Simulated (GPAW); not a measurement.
Records of electronic-structure calculations.

### Geometry or basis: what sets the conductance of a Ti chain with one Pd atom in line

The cell holds 17 atoms: 16 Ti and 1 Pd. Cell: a = 9.000 Å, b = 9.000 Å, c = 39.181 Å, α = 90.0°, β = 90.0°, γ = 90.0°. Regions: left lead, 8 atoms (8 Ti); channel, 1 atom (1 Pd); right lead, 8 atoms (8 Ti). Vacuum lies along a and b. The structure is stacked along c, and the current runs across the ab planes.

| Quantity | Value |
| --- | --- |
| method | GPAW LCAO, PAW setups; Landauer transmission from Green's functions with principal layers (ASE), zero bias (and 2 further levels or steps) |
| program | GPAW 26.7.0 |
| settings of one run | DZP basis, PBE, grid spacing 0.2 Å, smearing width 0.1 eV, energies (-2, 2, 0.025) eV, broadening 0.0001 eV, 1×1×2 SCF mesh, 10 k-points along the leads, period 11.5 Å, temperature 300 K, bias (0.1, 0.2, 0.5, 1, 1.5, 2) V |
| cost | 7 runs, 31 min in all on 1 thread of Arm Neoverse V2, shared host (the runs of this entry) |
| notes | The leads kept an estimated spacing and the cell its length, so the junction may be under some tension or compression. The geometry comes from the orbital basis, which tends to overbind, and kept the symmetry of the start, so a structure of lower symmetry may lie lower. The run had no spin polarisation, so a magnetic state, which chains and small molecules with open shells often have, wasn’t tested. The currents use the zero-bias T(E) throughout, which holds only while the bias is small against the distance to the nearest feature. |
| conductance | 1.44 G₀ |
| transmission at the Fermi level, mean of the spins | 1.44 |

In the dzp basis the junction conducts 1.44 G₀ at 300 K, with T = 1.44 a spin at the Fermi level; the sz basis reaches that conductance within 10 %. Relaxation moved atoms by up to 0.16 Å and took the conductance from 2.31 to 1.44 G₀, as a ratio a larger change than the step from dzp to the minimal basis.

[Hosts, paths, dates, database ids (printed as entryN), source tags and the programs' standing remarks are cut or masked in the printed files.]
